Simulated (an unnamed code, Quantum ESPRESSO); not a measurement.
# Thickness dependence of 1T-TiS2, part 4 of 8

Wanted: polarisability and band edges of 1T-TiS2, layer by layer.

Quantum ESPRESSO 7.5; plane-wave DFT, PBE, GBRV ultrasoft pseudopotentials; geometry by the unnamed code with PAW datasets.

So far. Step 7 (Bands along a path, 1 layer: no field): Along this path the valence top lies at Γ and the conduction bottom at M.

### Step 9. Relaxation with the unnamed code, 2 layers

Level of this step: plane-wave DFT, PBE-D3(BJ), unnamed-code PAW (unnamed code).

System of this step: 1T-TiS2, 2 layers, AA stacking. The cell holds 6 atoms: 4 S and 2 Ti. Cell: a = 3.410 Å, b = 3.410 Å, c = 26.528 Å, α = 90.0°, β = 90.0°, γ = 120.0°. It derives from TiS2. Vacuum lies along c.

File input.yaml:

```yaml
crystal:
  lattice:
    - [3.41, 0.0, 0.0]
    - [-1.705, 2.9531466269, 0.0]
    - [0.0, 0.0, 26.5277657845]
  atoms:
    - { symbol: S, position: [0.6666666667, 0.3333333333, 0.320418993] }
    - { symbol: Ti, position: [0.0, 0.0, 0.379110006] }
    - { symbol: S, position: [0.3333333333, 0.6666666667, 0.437801019] }
    - { symbol: S, position: [0.6666666667, 0.3333333333, 0.562198981] }
    - { symbol: Ti, position: [0.0, 0.0, 0.620889994] }
    - { symbol: S, position: [0.3333333333, 0.6666666667, 0.679581007] }
kpoints:
  mp_grid: { grid: [12, 12, 1] }
hamiltonian:
  xc: pbe
  dispersion: d3bj
scf:
  occupations: { method: fermi_dirac, width: 0.05 }
  convergence: { dr2_threshold: 1.0e-08 }
efield:
  axis: 3
  dipole_correction: true
  ramp_position: 0.97
  ramp_width: 0.04
relax:
  f_tol: 0.01
  cell: { fix: [c, alpha, beta] }
output:
  write_potential: true
  write_density: true
  volumetric_format: npy
```

The run is started by

```sh
dft run input.yaml --threads 4 --pin off --max-ram 8192MiB --backend cpu --events-out ev --progress --plain --runs-dir out
```

Numbers of over 12 decimals in the logs are rounded to 6 here.

The program printed:

```text
[...]
Crystal: 6 atoms, lattice volume = 267.141 Å³
Basis set: ecut = 420 eV, 5225 PW (Γ), exchange–correlation on 48×48×360 points (8 copies of the dense FFT grid, shifted against one another)
Bands: 30, of which v1, the nominal top of the filled ones, is band 24 counted from 1 (23 counted from 0)
Symmetry: 6 space group operations
k-points: 19 of 144 (time reversal used)
[...]
SCF iter   1: F=—  HF=-8616.778853 eV  |F-HF|=—  |Δ(HF+E_count)|=         —  Δρ=1.38e-3  dr2=9.34e-3  ethr=1.77e-3  p=0.000 e·Å  D=2.22e-4 V/Å  ΔV_dip=-0.01 eV  dr2_dipole=6.20e-6  V_vac-E_F(+/−)=5.98/5.99 eV  ⟨swp⟩=6.6  Hψ=2621  notcnv=0
[...]
SCF iter   8: F=-8616.782749 eV  HF=-8616.782749 eV  |F-HF|=1.08e-8  |Δ(HF+E_count)|=   7.91e-8  Δρ=6.95e-7  dr2=1.49e-9  ethr=1.85e-11  p=-0.000 e·Å  D=-1.93e-7 V/Å  ΔV_dip=0.00 eV  dr2_dipole=3.27e-12  V_vac-E_F(+/−)=5.93/5.93 eV  ⟨swp⟩=6.8  Hψ=3735  notcnv=0
SCF 1 converged in 8 iterations: F = -8616.782749 eV  dr2 = 1.49e-9
[...]
relax step   1: F+E_penalty+E_count = -8616.78274856 eV  Δ(F+E_penalty+E_count) = +0.000e0 eV  max|allowed force component| = 1.562e0 eV/Å  Δτ_max = 0.0000 Å  P = -4.260 GPa  Ω = 267.141 Å³  fix = [c, alpha, beta]  reactions: c -6.225 GPa  (8 SCF iters, accepted)
Crystal: 6 atoms, lattice volume = 265.240 Å³
[...]
SCF iter  14: F=-8617.219854 eV  HF=-8617.219854 eV  |F-HF|=9.30e-10  |Δ(HF+E_count)|=   1.80e-8  Δρ=8.45e-7  dr2=3.15e-9  ethr=2.08e-11  p=-0.000 e·Å  D=-1.85e-6 V/Å  ΔV_dip=0.00 eV  dr2_dipole=2.05e-11  V_vac-E_F(+/−)=5.77/5.77 eV  ⟨swp⟩=9.1  Hψ=3591  notcnv=0
SCF 2 converged in 14 iterations: F = -8617.219854 eV  dr2 = 3.15e-9
[...]
relax step   2: F+E_penalty+E_count = -8617.21985376 eV  Δ(F+E_penalty+E_count) = -4.371e-1 eV  max|allowed force component| = 4.285e-1 eV/Å  Δτ_max = 0.1944 Å  P = +0.191 GPa  Ω = 265.240 Å³  energy of the carried Pulay correction = +4.024e-5 eV  fix = [c, alpha, beta]  reactions: c +0.733 GPa  (14 SCF iters, accepted)
Crystal: 6 atoms, lattice volume = 260.828 Å³
Basis set: ecut = 420 eV, 5141 PW (Γ), exchange–correlation on 48×48×360 points (8 copies of the dense FFT grid, shifted against one another)
[...]
SCF iter  10: F=-8617.299249 eV  HF=-8617.299249 eV  |F-HF|=2.04e-9  |Δ(HF+E_count)|=   1.89e-8  Δρ=8.17e-7  dr2=2.48e-9  ethr=2.08e-11  p=0.000 e·Å  D=9.86e-7 V/Å  ΔV_dip=-0.00 eV  dr2_dipole=2.12e-10  V_vac-E_F(+/−)=5.80/5.80 eV  ⟨swp⟩=9.6  Hψ=3927  notcnv=0
SCF 3 converged in 10 iterations: F = -8617.299249 eV  dr2 = 2.48e-9
relax step   3: F+E_penalty+E_count = -8617.29924880 eV  Δ(F+E_penalty+E_count) = -7.940e-2 eV  max|allowed force component| = 6.889e-2 eV/Å  Δτ_max = 0.1924 Å  P = -0.351 GPa  Ω = 260.828 Å³  energy of the carried Pulay correction = +1.347e-4 eV  fix = [c, alpha, beta]  reactions: c -0.579 GPa  (10 SCF iters, accepted)
[...]
relax step   4: F+E_penalty+E_count = -8617.33959976 eV  Δ(F+E_penalty+E_count) = -4.035e-2 eV  max|allowed force component| = 6.842e-2 eV/Å  Δτ_max = 0.1935 Å  P = -0.086 GPa  Ω = 258.397 Å³  energy of the carried Pulay correction = +1.875e-4 eV  fix = [c, alpha, beta]  reactions: c -0.400 GPa  (10 SCF iters, accepted)
[...]
relax step   5: F+E_penalty+E_count = -8617.33956536 eV  Δ(F+E_penalty+E_count) = +3.439e-5 eV  max|allowed force component| = 9.325e-2 eV/Å  Δτ_max = 0.1094 Å  P = +0.036 GPa  Ω = 259.493 Å³  energy of the carried Pulay correction = +1.636e-4 eV  fix = [c, alpha, beta]  (10 SCF iters, rejected (line search))
[...]
relax step   6: F+E_penalty+E_count = -8617.34379223 eV  Δ(F+E_penalty+E_count) = -4.192e-3 eV  max|allowed force component| = 1.207e-2 eV/Å  Δτ_max = 0.0532 Å  P = -0.015 GPa  Ω = 259.845 Å³  energy of the carried Pulay correction = +1.560e-4 eV  fix = [c, alpha, beta]  reactions: c -0.038 GPa  (10 SCF iters, accepted)
[...]
relax step   7: F+E_penalty+E_count = -8617.34386124 eV  Δ(F+E_penalty+E_count) = -6.901e-5 eV  max|allowed force component| = 9.082e-4 eV/Å  Δτ_max = 0.0064 Å  P = -0.005 GPa  Ω = 259.861 Å³  energy of the carried Pulay correction = +1.557e-4 eV  fix = [c, alpha, beta]  reactions: c -0.013 GPa  (7 SCF iters, accepted)
[...]
SCF iter   5: F=-8617.343680 eV  HF=-8617.343680 eV  |F-HF|=2.44e-9  |Δ(HF+E_count)|=   1.21e-9  Δρ=5.64e-7  dr2=2.86e-9  ethr=2.08e-11  p=-0.000 e·Å  D=-5.98e-7 V/Å  ΔV_dip=0.00 eV  dr2_dipole=7.03e-16  V_vac-E_F(+/−)=5.82/5.82 eV  ⟨swp⟩=10.8  Hψ=3900  notcnv=0
SCF 8 converged in 5 iterations: F = -8617.343680 eV  dr2 = 2.86e-9
relax step   8: F+E_penalty+E_count = -8617.34367962 eV  Δ(F+E_penalty+E_count) = +1.816e-4 eV  max|allowed force component| = 8.495e-4 eV/Å  Δτ_max = 0.0000 Å  P = -0.004 GPa  Ω = 259.861 Å³  fix = [c, alpha, beta]  reactions: c -0.012 GPa  stress off target by 3.27e-4 GPa on what of the cell is left free  SCF on the basis re-selected at this cell (its energy is not comparable with the rows above)  (5 SCF iters)
basis re-selected at this cell: Δ(F+E_penalty+E_count) = +1.816e-4 eV, ΔP = +0.001 GPa vs the last step (what re-selecting the basis moved, of the pressure what is left beyond the Pulay correction that the steps carried, after the strain that the cell walked since its last selection, with what the two solves' SCF thresholds leave and, on support functions, any second-order correction that the steps lacked; it is no m [...]
SCF converged after 5 iterations
Free energy (F): -8617.343680 eV
[...]
Internal energy: -8617.337226 eV  (E = F + TS)
E sigma→0 (E₀):  -8617.340453 eV
Entropy (-TS):   -0.006454 eV (-1.076 meV/atom)
Fermi energy:    0.177051 eV
Dipole field:    D = -0.000001 V/Å  (p = -0.000001 e·Å, saw-weighted, corrected)
Work function:   Φ+ = 5.8227 eV   Φ− = 5.8227 eV
[...]
--- Forces (eV/Å), atoms counted from 1 ---
  atom   1  S      0.00000000    -0.00000000     0.00082863
  atom   2  Ti     0.00000000     0.00000000     0.00062999
  atom   3  S      0.00000000     0.00000000     0.00033335
  atom   4  S      0.00000000    -0.00000000    -0.00032344
  atom   5  Ti     0.00000000    -0.00000000    -0.00061906
  atom   6  S      0.00000000     0.00000000    -0.00084948
  max |Σ_I F_I| component: 6.76e-9 eV/Å
--- Stress (GPa, compression-positive) ---
        0.000327       0.000000       0.000000
        0.000000       0.000327      -0.000000
        0.000000      -0.000000      -0.012049
  P = ⅓ Tr σ = -0.0038 GPa (-0.038 kbar)
--- Band table (eV; the first three rows and the last of 19) ---
  k-point 0: bands = [... 20 lower, 0.2366, 0.2366, 0.3511, 0.3511, 0.7238, 0.7238, 0.7352, 0.7352, ... 2 higher]
  k-point 1: bands = [... 20 lower, -0.3946, -0.3717, -0.1746, -0.0629, 0.8892, 0.8958, 1.1114, 1.1399, ... 2 higher]
  k-point 2: bands = [... 20 lower, -1.1048, -0.6764, -0.5505, -0.3848, 0.7824, 0.8431, 1.5356, 1.5758, ... 2 higher]
  k-point 18: bands = [... 20 lower, -2.3819, -2.3274, -2.1303, -2.1303, 1.4867, 1.4963, 1.8008, 1.8008, ... 2 higher]
--- Relaxed structure (7 steps of the walk, 6 accepted, 1 SCFs on fresh bases) ---
[...]
cell:  # Å, volume = 259.8611 Å³
    - [3.363217, 0, 0]
    - [-1.681609, 2.912632, 0]
    - [0, 0, 26.5277657845]
  atoms:
    - { symbol: S, position: [0.666667, 0.333333, 0.340797] }
    - { symbol: Ti, position: [0, 0, 0.394974] }
    - { symbol: S, position: [0.333333, 0.666667, 0.448739] }
    - { symbol: S, position: [0.666667, 0.333333, 0.551261] }
    - { symbol: Ti, position: [0, 0, 0.605026] }
    - { symbol: S, position: [0.333333, 0.666667, 0.659203] }
```

It took 27 s on 4 threads of Arm Neoverse V2, shared host; peak memory 0.54 GiB; 1.8 min of CPU time.

Step by step:

| step | energy less that of the first step (eV) | largest force component (eV/Å) | pressure (GPa) | volume (Å³) |
| --- | --- | --- | --- | --- |
| 1 | 0.0000 | 1.5621 | -4.26 | 267.14 |
| 2 | -0.4371 | 0.4285 | 0.19 | 265.24 |
| 3 | -0.5165 | 0.0689 | -0.35 | 260.83 |
| 4 | -0.5569 | 0.0684 | -0.09 | 258.40 |
| 5 | -0.5568 | 0.0933 | 0.04 | 259.49 |
| 6 | -0.5610 | 0.0121 | -0.01 | 259.85 |
| 7 | -0.5611 | 0.0009 | 0.00 | 259.86 |
| 8* | -0.5609 | 0.0008 | 0.00 | 259.86 |

Relaxation steps marked * repeat the geometry before them on a plane-wave basis chosen anew for their cell, so energy and pressure can jump there. Relaxation step 5 was tried and not accepted.

| cell as run | before | after | change |
| --- | --- | --- | --- |
| a (Å) | 3.410 | 3.363 | -1.4 % |
| b (Å) | 3.410 | 3.363 | -1.4 % |

The atoms that moved most (Å, along periodic axes as changes of fractional coordinates times the final cell, across vacuum about the mean position):

| atom | dx | dy | dz | length |
| --- | --- | --- | --- | --- |
| S1 | 0.000 | 0.000 | 0.541 | 0.541 |
| S6 | 0.000 | 0.000 | -0.541 | 0.541 |
| Ti5 | 0.000 | 0.000 | -0.421 | 0.421 |
| Ti2 | 0.000 | 0.000 | 0.421 | 0.421 |
| S4 | 0.000 | 0.000 | -0.290 | 0.290 |
| S3 | 0.000 | 0.000 | 0.290 | 0.290 |

The relaxed structure:

```xyz
6
Lattice="3.3632 0.0000 0.0000 -1.6816 2.9126 0.0000 0.0000 0.0000 26.5278" Properties=species:S:1:pos:R:3
S     1.6816    0.9709    9.0406
Ti    0.0000    0.0000   10.4778
S     0.0000    1.9418   11.9040
S     1.6816    0.9709   14.6237
Ti    0.0000    0.0000   16.0500
S     0.0000    1.9418   17.4872
```

Read from the output:

- free energy: -8617.3437 eV
- energy at zero smearing: -8617.3405 eV
- smearing term TS: 0.006454 eV
- Fermi energy: 0.1771 eV
- work function of the upper face: 5.823 eV
- work function of the lower face: 5.823 eV
- dipole along the normal: -9.04e-7 e·Å

### Step 10. Ground state, 2 layers: no field

Level of this step: plane-wave DFT, PBE, GBRV ultrasoft pseudopotentials (Quantum ESPRESSO 7.5).

File n2.f0.in:

```
&control
  prefix = 'n2.f0'
  outdir = './out'
  pseudo_dir = './pseudo'
  calculation = 'scf'
  tprnfor = .true.
  tefield = .true.
  dipfield = .true.
/
&system
  ibrav = 0
  nat = 6
  ntyp = 2
  ecutwfc = 40
  ecutrho = 200
  occupations = 'smearing'
  smearing = 'fd'
  degauss = 0.004
  edir = 3
  emaxpos = 0.97
  eopreg = 0.04
  eamp = 0.0
  nbnd = 28
/
&electrons
  conv_thr = 1e-09
  mixing_beta = 0.4
  electron_maxstep = 120
  mixing_mode = 'plain'
/
ATOMIC_SPECIES
  S   32.0600  s_pbe_v1.4.uspp.F.UPF
  Ti  47.8670  ti_pbe_v1.4.uspp.F.UPF
CELL_PARAMETERS angstrom
  3.36321745641190 0.00000000000000 -0.00000000000000
  -1.68160872820595 2.91263175570399 -0.00000000000000
  -0.00000000000000 -0.00000000000000 26.52776578450000
ATOMIC_POSITIONS crystal
  S   0.666666666667 0.333333333333 0.340797354774
  Ti  0.000000000000 0.000000000000 0.394974104146
  S   0.333333333333 0.666666666667 0.448738739266
  S   0.666666666667 0.333333333333 0.551261224358
  Ti  0.000000000000 -0.000000000000 0.605025877799
  S   0.333333333333 0.666666666667 0.659202699658
K_POINTS automatic
  12 12 1 0 0 0
```

The run is started by

```sh
OMP_NUM_THREADS=1 mpirun -n 4 pw.x -nk 4 -in n2.f0.in > n2.f0.out
```

The program printed:

```text
[banner, memory and clock lines left out]
Program PWSCF v.7.5 starts
[...]
number of electrons       =        48.00
     number of Kohn-Sham states=           28
     kinetic-energy cutoff     =      40.0000  Ry
     charge density cutoff     =     200.0000  Ry
[...]
number of k points=    74  Fermi-Dirac smearing, width (Ry)=  0.0040
[...]
Dense  grid:    83847 G-vectors     FFT dimensions: (  30,  30, 225)
[...]
negative rho (up, down):  6.826E-03 0.000E+00
[...]
Starting wfcs are   36 randomized atomic wfcs
[...]
negative rho (up, down):  6.759E-03 0.000E+00
[...]
estimated scf accuracy    <       0.43009129 Ry
[...]
negative rho (up, down):  6.693E-03 0.000E+00
[...]
estimated scf accuracy    <       0.02961564 Ry
[...]
negative rho (up, down):  6.708E-03 0.000E+00
[...]
estimated scf accuracy    <       0.08312186 Ry
[...]
negative rho (up, down):  6.655E-03 0.000E+00
[...]
estimated scf accuracy    <       0.00890616 Ry
[...]
negative rho (up, down):  6.541E-03 0.000E+00
[...]
estimated scf accuracy    <       0.02419362 Ry
[...]
negative rho (up, down):  6.484E-03 0.000E+00
[...]
estimated scf accuracy    <       0.06051766 Ry
[...]
negative rho (up, down):  6.512E-03 0.000E+00
[...]
estimated scf accuracy    <       0.00512611 Ry
[...]
negative rho (up, down):  6.524E-03 0.000E+00
[...]
estimated scf accuracy    <       0.00067016 Ry
[...]
negative rho (up, down):  6.526E-03 0.000E+00
[...]
estimated scf accuracy    <       0.00045215 Ry
[...]
negative rho (up, down):  6.513E-03 0.000E+00
[...]
estimated scf accuracy    <       0.00019436 Ry
[...]
negative rho (up, down):  6.519E-03 0.000E+00
[...]
estimated scf accuracy    <       0.00004678 Ry
[...]
negative rho (up, down):  6.519E-03 0.000E+00
[...]
estimated scf accuracy    <       0.00000303 Ry
[...]
negative rho (up, down):  6.519E-03 0.000E+00
[...]
estimated scf accuracy    <       0.00001017 Ry
[...]
negative rho (up, down):  6.520E-03 0.000E+00
[...]
estimated scf accuracy    <       0.00000131 Ry
[...]
negative rho (up, down):  6.520E-03 0.000E+00
[...]
estimated scf accuracy    <       0.00000007 Ry
[...]
negative rho (up, down):  6.520E-03 0.000E+00
[...]
estimated scf accuracy    <       0.00000013 Ry
[...]
negative rho (up, down):  6.521E-03 0.000E+00
[...]
estimated scf accuracy    <       0.00000005 Ry
[...]
negative rho (up, down):  6.521E-03 0.000E+00
[...]
estimated scf accuracy    <       0.00000001 Ry
[...]
negative rho (up, down):  6.521E-03 0.000E+00
[...]
Total length         48.1250 bohr
[...]
estimated scf accuracy    <          1.4E-09 Ry
[...]
negative rho (up, down):  6.521E-03 0.000E+00
[...]
Computed dipole along edir(3) :
        Dipole               -0.0000 Ry au,         -0.0001 Debye
        Dipole field         -0.0000 Ry au,
        Potential amp.        0.0000 Ry
        Total length         48.1250 bohr
[...]
the Fermi energy is     0.1746 ev
!    total energy              =    -335.46158152 Ry
     estimated scf accuracy    <          7.8E-11 Ry
     smearing contrib. (-TS)   =      -0.00055372 Ry
     internal energy E=F+TS    =    -335.46102781 Ry
[...]
one-electron contribution =   -2692.33555698 Ry
     hartree contribution      =    1348.87590175 Ry
     xc contribution           =     -69.88888507 Ry
     ewald contribution        =    1077.88751250 Ry
     electric field correction =       0.00000000 Ry
     convergence has been achieved in  20 iterations
     negative rho (up, down):  6.521E-03 0.000E+00
[...]
Total force =     0.007781     Total SCF correction =     0.000043
[...]
```

Numbers from this step:

| Property | Result |
| --- | --- |
| free energy | -4564.1873 eV |
| energy at zero smearing | -4564.1836 eV |
| Fermi energy | 0.1746 eV |
| dipole along the normal | -2.08e-5 e·Å |
| valence top, on the run's zero | 0.3524 eV |
| conduction bottom, on the run's zero | 0.1793 eV |

By band count these two levels touch or overlap: there is no gap, and they are no band edges.

### Step 11. Electrostatic potential, 2 layers

File n2.f0.pot.in:

```
&inputpp
  prefix = 'n2.f0'
  outdir = './out'
  filplot = 'n2.f0.pot.dat'
  plot_num = 11
/
```

The run is started by

```sh
OMP_NUM_THREADS=1 mpirun -n 4 pp.x -in n2.f0.pot.in > n2.f0.pot.out
```

Numbers from this step:

| Quantity | Value |
| --- | --- |
| work function of the upper face | 5.832 eV |
| slope of the potential above | 1.76e-5 eV/Å |
| upper vacuum line continued to the top atoms, over the Fermi level | 5.832 eV |
| work function of the lower face | 5.831 eV |
| slope of the potential below | -1.70e-5 eV/Å |
| lower vacuum line continued to the bottom atoms, over the Fermi level | 5.831 eV |

### Step 12. Self-consistent run, 2 layers: field 0.1 V/Å

n2.f1.in is the input of step 10 with these lines changed:

```diff
@@ -1,3 +1,3 @@
 &control
-  prefix = 'n2.f0'
+  prefix = 'n2.f1'
   outdir = './out'
@@ -21,3 +21,3 @@
   eopreg = 0.04
-  eamp = 0.0
+  eamp = 0.00194469
   nbnd = 28
@@ -29,2 +29,3 @@
   mixing_mode = 'plain'
+  startingpot = 'file'
 /
```

The run is started by

```sh
cp -r out/n2.f0.save out/n2.f1.save
OMP_NUM_THREADS=1 mpirun -n 4 pw.x -nk 4 -in n2.f1.in > n2.f1.out
```

The program printed:

```text
[banner, memory and clock lines left out]
Program PWSCF v.7.5 starts
[...]
number of electrons       =        48.00
     number of Kohn-Sham states=           28
     kinetic-energy cutoff     =      40.0000  Ry
     charge density cutoff     =     200.0000  Ry
[...]
number of k points=    74  Fermi-Dirac smearing, width (Ry)=  0.0040
[...]
Dense  grid:    83847 G-vectors     FFT dimensions: (  30,  30, 225)
[...]
The initial density is read from file :
[...]
negative rho (up, down):  6.521E-03 0.000E+00
[...]
Starting wfcs are   36 randomized atomic wfcs
[...]
negative rho (up, down):  6.505E-03 0.000E+00
[...]
estimated scf accuracy    <       0.10927445 Ry
[...]
negative rho (up, down):  6.671E-03 0.000E+00
[...]
estimated scf accuracy    <     149.32397867 Ry
[...]
negative rho (up, down):  6.427E-03 0.000E+00
[...]
estimated scf accuracy    <       0.05378484 Ry
[...]
negative rho (up, down):  6.381E-03 0.000E+00
[...]
estimated scf accuracy    <       0.02576675 Ry
[...]
negative rho (up, down):  6.395E-03 0.000E+00
[...]
estimated scf accuracy    <       0.02319457 Ry
[...]
negative rho (up, down):  6.424E-03 0.000E+00
[...]
estimated scf accuracy    <       0.01803974 Ry
[...]
negative rho (up, down):  6.447E-03 0.000E+00
[...]
estimated scf accuracy    <       0.01256454 Ry
[...]
negative rho (up, down):  6.465E-03 0.000E+00
[...]
estimated scf accuracy    <       0.00934243 Ry
[...]
negative rho (up, down):  6.477E-03 0.000E+00
[...]
estimated scf accuracy    <       0.00817739 Ry
[...]
negative rho (up, down):  6.484E-03 0.000E+00
[...]
estimated scf accuracy    <       0.00749690 Ry
[...]
negative rho (up, down):  6.492E-03 0.000E+00
[...]
estimated scf accuracy    <       0.00569663 Ry
[...]
negative rho (up, down):  6.501E-03 0.000E+00
[...]
estimated scf accuracy    <       0.00167799 Ry
[...]
negative rho (up, down):  6.501E-03 0.000E+00
[...]
estimated scf accuracy    <       0.00061057 Ry
[...]
negative rho (up, down):  6.505E-03 0.000E+00
[...]
estimated scf accuracy    <       0.00074196 Ry
[...]
negative rho (up, down):  6.511E-03 0.000E+00
[...]
estimated scf accuracy    <       0.00034329 Ry
[...]
negative rho (up, down):  6.517E-03 0.000E+00
[...]
estimated scf accuracy    <       0.00003940 Ry
[...]
negative rho (up, down):  6.518E-03 0.000E+00
[...]
estimated scf accuracy    <       0.00028194 Ry
[...]
negative rho (up, down):  6.518E-03 0.000E+00
[...]
estimated scf accuracy    <       0.00000232 Ry
[...]
negative rho (up, down):  6.519E-03 0.000E+00
[...]
estimated scf accuracy    <       0.00000746 Ry
[...]
negative rho (up, down):  6.519E-03 0.000E+00
[...]
estimated scf accuracy    <       0.00000071 Ry
[...]
negative rho (up, down):  6.520E-03 0.000E+00
[...]
estimated scf accuracy    <       0.00000007 Ry
[...]
negative rho (up, down):  6.520E-03 0.000E+00
[...]
estimated scf accuracy    <       0.00000009 Ry
[...]
negative rho (up, down):  6.520E-03 0.000E+00
[...]
estimated scf accuracy    <       0.00000002 Ry
[...]
negative rho (up, down):  6.520E-03 0.000E+00
[...]
estimated scf accuracy    <       0.00000001 Ry
[...]
negative rho (up, down):  6.520E-03 0.000E+00
[...]
estimated scf accuracy    <          2.8E-09 Ry
[...]
negative rho (up, down):  6.520E-03 0.000E+00
[...]
estimated scf accuracy    <          1.4E-09 Ry
[...]
negative rho (up, down):  6.520E-03 0.000E+00
[...]
Computed dipole along edir(3) :
        Dipole                0.1049 Ry au,          0.2665 Debye
        Dipole field          0.0008 Ry au,
        E field amplitude [Ha a.u.]:  1.9447E-03
        Potential amp.        0.1149 Ry
        Total length         48.1250 bohr
[...]
the Fermi energy is     0.1901 ev
!    total energy              =    -335.46178550 Ry
     estimated scf accuracy    <          7.9E-11 Ry
     smearing contrib. (-TS)   =      -0.00055334 Ry
     internal energy E=F+TS    =    -335.46123216 Ry
[...]
one-electron contribution =   -2692.33450682 Ry
     hartree contribution      =    1348.87495425 Ry
     xc contribution           =     -69.88886305 Ry
     ewald contribution        =    1077.88751250 Ry
     electric field correction =      -0.00032904 Ry
     convergence has been achieved in  27 iterations
     negative rho (up, down):  6.520E-03 0.000E+00
[...]
Total force =     0.007886     Total SCF correction =     0.000036
[...]
```

Numbers from this step:

```
free energy                          : -4564.1901 eV
energy at zero smearing              : -4564.1863 eV
Fermi energy                         : 0.1901 eV
dipole along the normal              : 0.05548 e·Å
valence top, on the run's zero       : 0.3694 eV
conduction bottom, on the run's zero : 0.1947 eV
```

By band count these two levels touch or overlap: there is no gap, and they are no band edges.

(Continued in part 5 of 8.)

[Logs are printed without paths, hosts, clocks, repeated set-up lines and the standing remarks that a program may print on its own settings, such as how far it seeks lower states.]

[Hosts, paths, dates, database ids (printed as entryN), source tags and the programs' standing remarks are cut or masked in the printed files.]

[Maps of the electrostatic potential energy from the unnamed code leave out the sawtooth potential of an applied field or a dipole correction, so their vacuum need not be flat; planar profiles and work functions include it.]
